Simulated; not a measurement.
## Meshes and cutoff for the phonons of Rh (Fm-3m, 1 atom in the cell)

Aim: how dense must the meshes and how high the cutoff be for the phonons of Rh (Fm-3m, 1 atom in the cell)?

Calculated with an electronic-structure code; DFT PBEsol, scalar-relativistic, plane waves, PAW.

The database entry behind the starting cell differs from later determinations by our own check (an axis about 0.2 % short against later determinations), so it need not match the best structure at ambient conditions.

**1. Starting point**

It takes space group Fm-3m (No. 225, cubic). The conventional cell has a = 3.780 Å, b = 3.780 Å, c = 3.780 Å, α = 90.00°, β = 90.00°, γ = 90.00°. Nearest to Rh lie 12 Rh at 2.67 Å.

**2. Relaxing to small forces for the phonons**

Phonons need a cell at rest on their own settings, so the relaxation is repeated with tight tolerances on forces and stress, using the mesh and the filling of the phonon run that follows.

File input.yaml:

```yaml
crystal:
  lattice:
    - [0.0, 1.8899900502, 1.8899900502]
    - [1.8899900502, 0.0, 1.8899900502]
    - [1.8899900502, 1.8899900502, 0.0]
  atoms:
    - { symbol: Rh, position: [0.0, 0.0, 0.0] }
kpoints:
  mp_grid: { grid: [20, 20, 20] }
hamiltonian:
  xc: pbesol
scf:
  occupations: { method: methfessel_paxton, width: 0.15 }
output:
  forces: true
  stress: true
  eigenvalues: true
relax:
  adjacent_minimum: "off"
  f_tol: 0.001
  max_steps: 60
  cell: { stress_tol: 0.01 }
```

Launch:

```sh
$ dft run input.yaml --threads 4 --pin off --max-ram 7168MiB --backend cpu --events-out ev --progress --plain --runs-dir out
```

Numbers of over 12 decimals in the logs are rounded to 6 here.

The program printed:

```text
Engine: dft, aarch64-unknown-linux-gnu
Pseudopotentials: kind: paw
Pseudopotential: Rh, paw, valence charge 17, recommended cutoff 420 eV (normal), Rh.paw
Functional definition: PBEsol
  exchange = pbesol_x
  correlation = pbesol_c
Crystal: 1 atoms, lattice volume = 13.502 Å³
[...]
--- Relaxed structure (3 steps of the walk, 3 accepted, 1 SCFs on fresh bases) ---
  F+E_penalty+E_count = -6338.74668264 eV   max|allowed force component| = 0.000e0 eV/Å   (the final SCF, on the basis selected at the relaxed cell)
  cell:  # Å, volume = 13.4989 Å³
    - [0, 1.889831, 1.889831]
    - [1.889831, 0, 1.889831]
    - [1.889831, 1.889831, 0]
  atoms:
    - { symbol: Rh, position: [0.0, 0.0, 0.0] }
[key lines of the parts left out:]
SCF converged after 4 iterations
Free energy (F): -6338.746683 eV
Fermi energy:    22.779575 eV
P = ⅓ Tr σ = -0.0004 GPa (-0.004 kbar)
```

It took 2.7 s on 4 threads of Arm Neoverse V2, shared host; peak memory 0.32 GiB; 9.4 s of CPU time.

Little changed from the start: no atom moved by 0.005 Å and no cell edge by 0.1 %.

This step gave:

* pressure: -3.89e-4 GPa
* volume per atom: 13.50 Å³
* gap on the k-mesh: 0 eV

The forces vanish by symmetry and the pressure is 0.000 GPa, within the tolerances set. The cell now holds 13.50 Å³/atom.

**3. Response at finite wavevector**

Stability and thermal properties need the whole zone. Linear response on a 4×4×4 q mesh gives force constants as far as a supercell of that size would.

input.yaml, the sections that differ from step 2:

```yaml
crystal:
  lattice:
    - [0.0, 1.8898314674, 1.8898314674]
    - [1.8898314674, 0.0, 1.8898314674]
    - [1.8898314674, 1.8898314674, 0.0]
  atoms:
    - { symbol: Rh, position: [0.0, 0.0, 0.0] }
output:
  eigenvalues: true
phonons:
  method: dfpt
  qmesh: [4, 4, 4]
  temperatures: { t_max: 1000, t_step: 50 }
  qpath:
    path:
      - [[0.0, 0.0, 0.0], [0.5, 0.0, 0.5], [0.625, 0.25, 0.625]]
      - [[0.375, 0.375, 0.75], [0.0, 0.0, 0.0], [0.5, 0.5, 0.5], [0.5, 0.25, 0.75], [0.5, 0.0, 0.5]]
    npoints: 10
# kpoints, hamiltonian, scf: as in step 2
# relax: removed
```

The program printed:

```text
[...]
Crystal: 1 atoms, lattice volume = 13.499 Å³
Basis set: ecut = 420 eV, 259 PW (Γ), exchange–correlation on 36×36×36 points (8 copies of the dense FFT grid, shifted against one another)
Bands: 13, of which v1, the nominal top of the filled ones, is band 9 counted from 1 (8 counted from 0)
Symmetry: 48 space group operations
k-points: 256 of 8000
[...]
SCF iter   1: F=—  HF=-6338.749647 eV  |F-HF|=—  |Δ(HF+E_count)|=         —  Δρ=9.43e-3  dr2=9.75e-3  ethr=1.77e-3  ⟨swp⟩=4.8  Hψ=17971  notcnv=0
[...]
SCF iter   7: F=-6338.746683 eV  HF=-6338.746683 eV  |F-HF|=3.64e-12  |Δ(HF+E_count)|=  4.55e-11  S|Δr|=    0.00e0  Δρ=2.16e-7  dr2=3.29e-12  ethr=1.00e-12  ⟨swp⟩=4.9  Hψ=14589  notcnv=0
SCF 1 converged in 7 iterations: F = -6338.746683 eV  dr2 = 3.29e-12
[...]
NSCF: frozen V_eff on 256 k-points
[...]
DFPT response loops at q = (0, 0, 0) (fractional): preconditioner auto → Kerker (q_TF=auto, 2.835 Å⁻¹) (partly filled bands, converged f_vac=0.000); β = 1.00, the filter's whole step (`scf.mixing.beta` (0.50) is not read by the response loops under this deck's `scf.mixing.preconditioner`; to damp them name `kerker` or `kerker_dos`, under which they read `scf.mixing.beta`, and type it under 1.00, their step now; both keys bind the ground state too); Broyden in place of MSR1
[...]
SCF converged after 7 iterations
[...]
Free energy (F): -6338.746683 eV
[...]
Internal energy: -6338.747636 eV  (E = F + TS)
E sigma→0 (E₀):  -6338.746921 eV
Entropy (-TS):   0.000954 eV (0.954 meV/atom)
Fermi energy:    22.779576 eV
[...]
--- Band table (eV; the first three rows and the last of 256) ---
  k-point 0: bands = [... 5 lower, 19.5864, 19.5864, 19.5864, 21.7620, 21.7620, 38.4848, 43.9107, 43.9107]
  k-point 1: bands = [... 5 lower, 19.5393, 19.6276, 19.6276, 21.7383, 21.7383, 38.6362, 43.3666, 44.0599]
  k-point 2: bands = [... 5 lower, 19.4168, 19.7387, 19.7387, 21.6830, 21.6830, 39.0533, 42.1663, 44.5018]
  k-point 255: bands = [... 5 lower, 18.8377, 18.8377, 21.5303, 23.8060, 32.4697, 32.4697, 34.0904, 35.5686]
--- Phonons (Γ-DFPT): 1 representative perturbation + reference (Σ response iterations 3) ---
  ASR residual: 1.655e-4 → 0.000e0 eV/Å²; symmetrization residual: 3.486e-12 eV/Å²
  ASR residual per site (eV/Å²): 1.66e-4
  Γ frequencies (cm⁻¹): 0.00 0.00 0.00
--- Phonons (arbitrary-q DFPT): 8 irreducible q on the 4×4×4 mesh ---
  q = [0.0000, 0.0000, 0.0000] (star 1, of the zone-centre solve; hermiticity 5.79e-10, symmetrization 2.11e-8): -0.00 -0.00 -0.00
  q = [0.0000, 0.0000, 0.2500] (star 8, 1 solved perturbation on 4200 of 8000 k-point pairs; hermiticity 1.18e-13, symmetrization 1.38e-13): 100.05 100.05 202.38
[...]
q = [0.0000, 0.2500, 0.2500] (star 6, 2 solved perturbations in 3420 linear systems a pass and spin channel, the states on 2210 of 8000 k-point pairs; hermiticity 1.08e-13, symmetrization 1.12e-13): 138.14 138.14 213.36
[...]
sum rule: each row above includes the acoustic sum rule's correction from the zone centre's row sums; it moved no ω² by more than (0.66 cm⁻¹)²
  mesh force constants: q→R imaginary residual 0.00e0; ASR residual 1.655e-4 → 0.000e0 eV/Å²; symmetrization residual 5.329e-15 eV/Å²
  interpolated dispersion: 62 rows × 3 modes
  density of states and harmonic sums: on the 28×28×28 q-mesh, interpolated from the force constants of a 4×4×4 supercell (no non-analytic term)
  largest difference from the sums on the solved wave vectors: F 1.07e-2 eV, S 1.48e-5 and C_V 4.03e-6 eV/K
  zero-point energy: 0.033388 eV/cell   skipped modes (ω ≤ 0): 3   left out of the sums: 4.56e-5 of the cell's modes: C_V's classical limit lies that fraction below 3 k_B per atom; for a crystal, a wire or a layer, F and S can be off by more, and a phonons.interpolated_qmesh denser along its periods is the remedy for the sampling
```

Elapsed: 2.2 min, on 4 threads; peak memory 3.5 GiB.

Reading the cycles: dr2 is the Hartree energy of the density residual (eV), the measure of convergence; HF is the Harris–Foulkes estimate of the energy, which meets the free energy F at convergence.

This step gave:

```
sum-rule residual before enforcement                    : 1.66e-4 eV/Å²
lowest frequency on the path                            : 0 cm⁻¹
highest frequency on the path or at a solved wavevector : 250.0 cm⁻¹
mean frequency                                          : 179.5 cm⁻¹
Debye temperature (second moment)                       : 343 K
logarithmic mean frequency                              : 173.3 cm⁻¹
lowest mode on the q mesh (acoustic modes at Γ apart)   : 100.0 cm⁻¹
zero-point energy per atom                              : 33.39 meV
heat capacity at 300 K                                  : 23.39 J/(mol atoms K)
vibrational entropy at 300 K                            : 30.36 J/(mol atoms K)
```

Frequencies (cm⁻¹) solved at each irreducible wavevector; negative means imaginary. Frequencies by wavevector, by row:

```csv
q in reciprocal lattice units,star,mode 1,mode 2,mode 3
0 0 0,1,0,0,0
0 0 0.25,8,100,100,202.4
0 0 -0.5,4,144.8,144.8,250
0 0.25 0.25,6,138.1,138.1,213.4
0 0.25 -0.5,24,168.5,178,233.8
0 0.25 -0.25,12,144.6,171.2,232.2
0 -0.5 -0.5,3,192.9,192.9,240.3
0.25 -0.5 -0.25,6,190.6,208.3,208.3
```

Interpolated from a 4×4×4 q mesh. The phonon branches at the labelled points (cm⁻¹):

```csv
point,branch 1,branch 2,branch 3
Γ,0,0,0
halfway,138,138,213
X,193,193,240
halfway,189,195,234
U,180,205,219
jump to K,180,205,219
halfway,116,139,220
Γ,0,0,0
halfway,100,100,202
L,145,145,250
halfway,163,179,233
W,191,208,208
halfway,191,194,230
X,193,193,240
```

The phonon branches as a text plot (rows in cm⁻¹):

```
    245 |         ****                         ******           *
    234 |       **    **     ***              *      **       **
    224 |               **  *   *            *         **   **
    214 |      *          **                             * *
    203 |                ***                *            ****
    193 |           *****   *    *                     **********
    182 |    **   **    ***                           *
    172 |        *         * **            *         * **
    161 |       *           *  *  **                ***
    151 |   *                **                   ***
    141 |      *                *         *    ****
    130 |                      *              *
    120 |    **                 **  *        *
    109 |  *
     99 |                        *       *  *
     89 |   *                     **
     78 |                                  *
     68 |                         **      *
     57 | **                        **
     47 |                           *   **
     36 |
     26 | *                          *  *
     16 |
      5 |*                            **
         Γ           X  U|K            Γ         L        W     X
```

Symmetry leaves 8 wavevectors to solve. The lowest mode among them, the acoustic zeros apart, lies at q = (0, 0, 0.25) and is real, 100 cm⁻¹.

**4. Another q mesh, q mesh 2×2×2**

The q mesh is changed to 2×2×2, to see how far the force constants must reach.

input.yaml: that of step 3 with these lines changed.

```diff
@@ -17,3 +17,3 @@
   method: dfpt
-  qmesh: [4, 4, 4]
+  qmesh: [2, 2, 2]
   temperatures: { t_max: 1000, t_step: 50 }
```

The program printed:

```text
[...]
Crystal: 1 atoms, lattice volume = 13.499 Å³
Basis set: ecut = 420 eV, 259 PW (Γ), exchange–correlation on 36×36×36 points (8 copies of the dense FFT grid, shifted against one another)
Bands: 13, of which v1, the nominal top of the filled ones, is band 9 counted from 1 (8 counted from 0)
Symmetry: 48 space group operations
k-points: 256 of 8000
[...]
SCF iter   1: F=—  HF=-6338.749647 eV  |F-HF|=—  |Δ(HF+E_count)|=         —  Δρ=9.43e-3  dr2=9.75e-3  ethr=1.77e-3  ⟨swp⟩=4.8  Hψ=17971  notcnv=0
[...]
SCF iter   7: F=-6338.746683 eV  HF=-6338.746683 eV  |F-HF|=3.64e-12  |Δ(HF+E_count)|=  4.55e-11  S|Δr|=    0.00e0  Δρ=2.16e-7  dr2=3.29e-12  ethr=1.00e-12  ⟨swp⟩=4.9  Hψ=14589  notcnv=0
SCF 1 converged in 7 iterations: F = -6338.746683 eV  dr2 = 3.29e-12
[...]
SCF converged after 7 iterations
[...]
Free energy (F): -6338.746683 eV
[...]
Internal energy: -6338.747636 eV  (E = F + TS)
E sigma→0 (E₀):  -6338.746921 eV
Entropy (-TS):   0.000954 eV (0.954 meV/atom)
Fermi energy:    22.779576 eV
[...]
--- Band table (eV; the first three rows and the last of 256) ---
  k-point 0: bands = [... 5 lower, 19.5864, 19.5864, 19.5864, 21.7620, 21.7620, 38.4848, 43.9107, 43.9107]
  k-point 1: bands = [... 5 lower, 19.5393, 19.6276, 19.6276, 21.7383, 21.7383, 38.6362, 43.3666, 44.0599]
  k-point 2: bands = [... 5 lower, 19.4168, 19.7387, 19.7387, 21.6830, 21.6830, 39.0533, 42.1663, 44.5018]
  k-point 255: bands = [... 5 lower, 18.8377, 18.8377, 21.5303, 23.8060, 32.4697, 32.4697, 34.0904, 35.5686]
[...]
ASR residual: 1.655e-4 → 0.000e0 eV/Å²; symmetrization residual: 3.486e-12 eV/Å²
  ASR residual per site (eV/Å²): 1.66e-4
  Γ frequencies (cm⁻¹): 0.00 0.00 0.00
--- Phonons (arbitrary-q DFPT): 3 irreducible q on the 2×2×2 mesh ---
[...]
interpolated dispersion: 62 rows × 3 modes
[...]
```

Elapsed: 21 s, on 4 threads; peak memory 1.1 GiB; 75 s of CPU time.

This step gave:

```yaml
mean_frequency: 179.3 cm⁻¹
lowest_mode_on_the_q_mesh_acoustic_modes_at_gamma_apart: 144.8 cm⁻¹
```

Frequencies (cm⁻¹) solved at each irreducible wavevector; negative means imaginary. Frequencies by wavevector, by row:

```csv
q in reciprocal lattice units,star,mode 1,mode 2,mode 3
0 0 0,1,0,0,0
0 0 -0.5,4,144.8,144.8,250
0 -0.5 -0.5,3,192.9,192.9,240.3
```

Interpolated from a 2×2×2 q mesh, rough between the solved points. Phonon branches along the path, in cm⁻¹:

```csv
point,branch 1,branch 2,branch 3
Γ,0,0,0
halfway,138,138,172
X,193,193,240
halfway,190,200,237
U,181,216,228
jump to K,181,216,228
halfway,114,150,191
Γ,0,0,0
halfway,102,102,177
L,145,145,250
halfway,165,186,240
W,194,219,219
halfway,194,201,235
X,193,193,240
```

The phonon branches as a text plot (rows in cm⁻¹):

```
    245 |            **                         *******         *
    234 |           *  ***                     *       **   ****
    224 |         **      *****               *          ***
    214 |        *       **    *                         * *
    203 |              **   *                *          *   ***
    193 |       *   ****     ** *                      * ********
    182 |         **    ***                           * *
    172 |      * *         *   *            *        * *
    161 |       *           *    *                  ***
    151 |                    ** *          *      ***
    141 |    ***                               ****
    130 |                      *  **          *
    120 |    **                  *           *
    109 |   *                   *         *
     99 |                        ***        *
     89 |   *                       *      *
     78 |  *                             *
     68 |                         ***     *
     57 |  *
     47 |                           **   *
     36 | *                          *  *
     26 | *                          *  *
     16 |
      5 |*                            **
         Γ           X  U|K            Γ         L        W     X
```

The mean frequency is 179.3 cm⁻¹, -0.2 cm⁻¹ against the base run.

The highest branch reaches 250 cm⁻¹ on this path, at L. No branch goes imaginary on this path.

**5. Another q mesh, k-mesh 21×21×21, q mesh 3×3×3**

The q mesh is changed to 3×3×3, to see how far the force constants must reach; the k mesh is 21×21×21, against 20×20×20 in the base run, so that the q mesh divides it.

input.yaml: that of step 4 with these lines changed.

```diff
@@ -8,3 +8,3 @@
 kpoints:
-  mp_grid: { grid: [20, 20, 20] }
+  mp_grid: { grid: [21, 21, 21] }
 hamiltonian:
@@ -17,3 +17,3 @@
   method: dfpt
-  qmesh: [2, 2, 2]
+  qmesh: [3, 3, 3]
   temperatures: { t_max: 1000, t_step: 50 }
```

The program printed:

```text
[...]
Crystal: 1 atoms, lattice volume = 13.499 Å³
Basis set: ecut = 420 eV, 259 PW (Γ), exchange–correlation on 36×36×36 points (8 copies of the dense FFT grid, shifted against one another)
Bands: 13, of which v1, the nominal top of the filled ones, is band 9 counted from 1 (8 counted from 0)
Symmetry: 48 space group operations
k-points: 286 of 9261
[...]
k-point 285: bands = [... 5 lower, 18.6385, 19.0241, 21.5432, 23.7587, 31.8193, 32.8473, 34.2814, 35.7381]
[...]
ASR residual: 2.065e-4 → 0.000e0 eV/Å²; symmetrization residual: 3.335e-12 eV/Å²
  ASR residual per site (eV/Å²): 2.06e-4
  Γ frequencies (cm⁻¹): 0.00 0.00 0.00
--- Phonons (arbitrary-q DFPT): 4 irreducible q on the 3×3×3 mesh ---
[...]
interpolated dispersion: 62 rows × 3 modes
[...]
[key lines of the parts left out:]
SCF converged after 7 iterations
Free energy (F): -6338.746435 eV
Fermi energy:    22.772764 eV
```

Run time: 72 s. Hardware: 4 threads; peak memory 2.2 GiB.

Frequencies (cm⁻¹) solved at each irreducible wavevector; negative means imaginary. Frequencies by wavevector, by row:

```csv
q in reciprocal lattice units,star,mode 1,mode 2,mode 3
0 0 0,1,0,0,0
0 0 0.3333,8,120,120,230.7
0 0.3333 0.3333,6,166.3,166.3,231.9
0 0.3333 -0.3333,12,153.3,195.5,203.5
```

The mean frequency is 172.6 cm⁻¹, -6.9 cm⁻¹ against the base run, whose k mesh differs too.

**6. Another q mesh, k-mesh 24×24×24, q mesh 6×6×6**

The q mesh is changed to 6×6×6, to see how far the force constants must reach; the k mesh is 24×24×24, against 20×20×20 in the base run, so that the q mesh divides it.

input.yaml: that of step 5 with these lines changed.

```diff
@@ -8,3 +8,3 @@
 kpoints:
-  mp_grid: { grid: [21, 21, 21] }
+  mp_grid: { grid: [24, 24, 24] }
 hamiltonian:
@@ -17,3 +17,3 @@
   method: dfpt
-  qmesh: [3, 3, 3]
+  qmesh: [6, 6, 6]
   temperatures: { t_max: 1000, t_step: 50 }
```

The program printed:

```text
[...]
Crystal: 1 atoms, lattice volume = 13.499 Å³
Basis set: ecut = 420 eV, 259 PW (Γ), exchange–correlation on 36×36×36 points (8 copies of the dense FFT grid, shifted against one another)
Bands: 13, of which v1, the nominal top of the filled ones, is band 9 counted from 1 (8 counted from 0)
Symmetry: 48 space group operations
k-points: 413 of 13824
[...]
ASR residual: 1.955e-4 → 0.000e0 eV/Å²; symmetrization residual: 3.941e-12 eV/Å²
  ASR residual per site (eV/Å²): 1.95e-4
  Γ frequencies (cm⁻¹): 0.00 0.00 0.00
--- Phonons (arbitrary-q DFPT): 16 irreducible q on the 6×6×6 mesh ---
[...]
q = [0.1667, 0.3333, -0.5000] (star 24, 3 solved perturbations on 7200 of 13824 k-point pairs; hermiticity 1.72e-7, symmetrization 1.16e-12): 179.14 183.92 229.63
[...]
interpolated dispersion: 62 rows × 3 modes
[...]
[key lines of the parts left out:]
SCF converged after 7 iterations
Free energy (F): -6338.746539 eV
Fermi energy:    22.773632 eV
```

Elapsed: 18 min, on 4 threads; peak memory 4.1 GiB; 70 min of CPU time.

The mean frequency is 182.2 cm⁻¹, +2.7 cm⁻¹ against the base run, whose k mesh differs too.

**7. The series together**

Times are for 4 threads of Arm Neoverse V2, shared host. Results by setting:

```csv
no.,q mesh,k-mesh,mean frequency (cm⁻¹),lowest frequency on the path (cm⁻¹),time,memory (GiB)
1,2×2×2,20×20×20,179.3,0,21 s,1.1
2,3×3×3,21×21×21,172.6,0,72 s,2.2
3,6×6×6,24×24×24,182.2,0,18 min,4.1
```

The runs together. The phonon density of states by wavenumber; read off at these points; values in 1/cm⁻¹/cell:

```csv
wavenumber (cm⁻¹),"2×2×2, 20×20×20","3×3×3, 21×21×21","6×6×6, 24×24×24"
5.0,1.0e-5,0,0
10.0,2.5e-5,1.0e-5,1.0e-5
15.0,5.0e-5,3.0e-5,3.0e-5
20.0,1.3e-4,6.0e-5,5.5e-5
25.0,2.0e-4,1.1e-4,1.0e-4
30.0,3.1e-4,1.6e-4,1.5e-4
35.0,4.3e-4,2.4e-4,2.1e-4
40.0,5.6e-4,3.2e-4,3.0e-4
45.0,7.1e-4,4.1e-4,3.7e-4
50.0,9.0e-4,5.3e-4,4.7e-4
55.0,0.00113,6.6e-4,5.9e-4
60.0,0.00134,8.1e-4,7.2e-4
65.0,0.00162,9.9e-4,8.9e-4
70.0,0.00192,0.00119,0.00108
75.0,0.00226,0.00144,0.0013
80.0,0.00264,0.00171,0.00153
85.0,0.00305,0.00208,0.00185
90.0,0.00353,0.00246,0.00221
95.0,0.00409,0.00298,0.00264
100.0,0.00468,0.00358,0.00317
105.0,0.00538,0.00443,0.00377
110.0,0.00615,0.00547,0.00455
115.0,0.00711,0.00708,0.00541
120.0,0.00814,0.0101,0.00645
125.0,0.00943,0.0218,0.0077
130.0,0.0110,0.0236,0.00925
135.0,0.0130,0.0256,0.0113
140.0,0.0158,0.0276,0.0143
145.0,0.0217,0.0292,0.0196
150.0,0.0233,0.0302,0.0220
155.0,0.0241,0.0309,0.0242
160.0,0.0249,0.0313,0.0265
165.0,0.0257,0.0315,0.0293
167.0,0.0260,0.0317,0.0303
170.0,0.0265,0.0317,0.0321
175.0,0.0273,0.0290,0.0346
180.0,0.0282,0.0277,0.0367
185.0,0.0290,0.0169,0.0422
187.0,0.0294,0.0145,0.0493
190.0,0.0300,0.0114,0.0262
191.0,0.0301,0.0105,0.0223
195.0,0.0193,0.00507,0.0212
200.0,0.0192,0.00514,0.0167
205.0,0.0190,0.00976,0.00948
210.0,0.0182,0.0138,0.0112
215.0,0.0165,0.0190,0.0198
220.0,0.0119,0.0286,0.0222
225.0,0.0293,0.0312,0.0267
229.0,0.0421,0.0328,0.0367
230.0,0.0437,0.0298,0.0414
231.0,0.0453,0.0268,0.0461
235.0,0.0285,0.018,0.0390
240.0,0.0151,0.0125,0.0121
245.0,0.00852,0.00761,0.0056
250.0,0.00146,0.00363,0.0018
```

The runs together, line C_V. The C_V by temperature; values in J/mol-atom/K:

```csv
temperature (K),"2×2×2, 20×20×20","3×3×3, 21×21×21","6×6×6, 24×24×24"
0,0,0,0
50,4.76,5.20,4.39
100,14.8,15.3,14.5
150,19.5,19.8,19.4
200,21.6,21.9,21.6
250,22.8,22.9,22.7
300,23.4,23.5,23.4
350,23.8,23.9,23.8
400,24.1,24.1,24.0
450,24.2,24.3,24.2
500,24.4,24.4,24.4
550,24.5,24.5,24.5
600,24.5,24.6,24.5
650,24.6,24.6,24.6
700,24.6,24.7,24.6
750,24.7,24.7,24.7
800,24.7,24.7,24.7
850,24.7,24.8,24.7
900,24.8,24.8,24.8
950,24.8,24.8,24.8
1000,24.8,24.8,24.8
```

(Part 1 of 3 ends here.)

[Logs are printed without paths, hosts, clocks, repeated set-up lines and the standing remarks that a program may print on its own settings, such as how far it seeks lower states.]

[Hosts, paths, dates, database ids (printed as entryN), source tags and the programs' standing remarks are cut or masked in the printed files.]
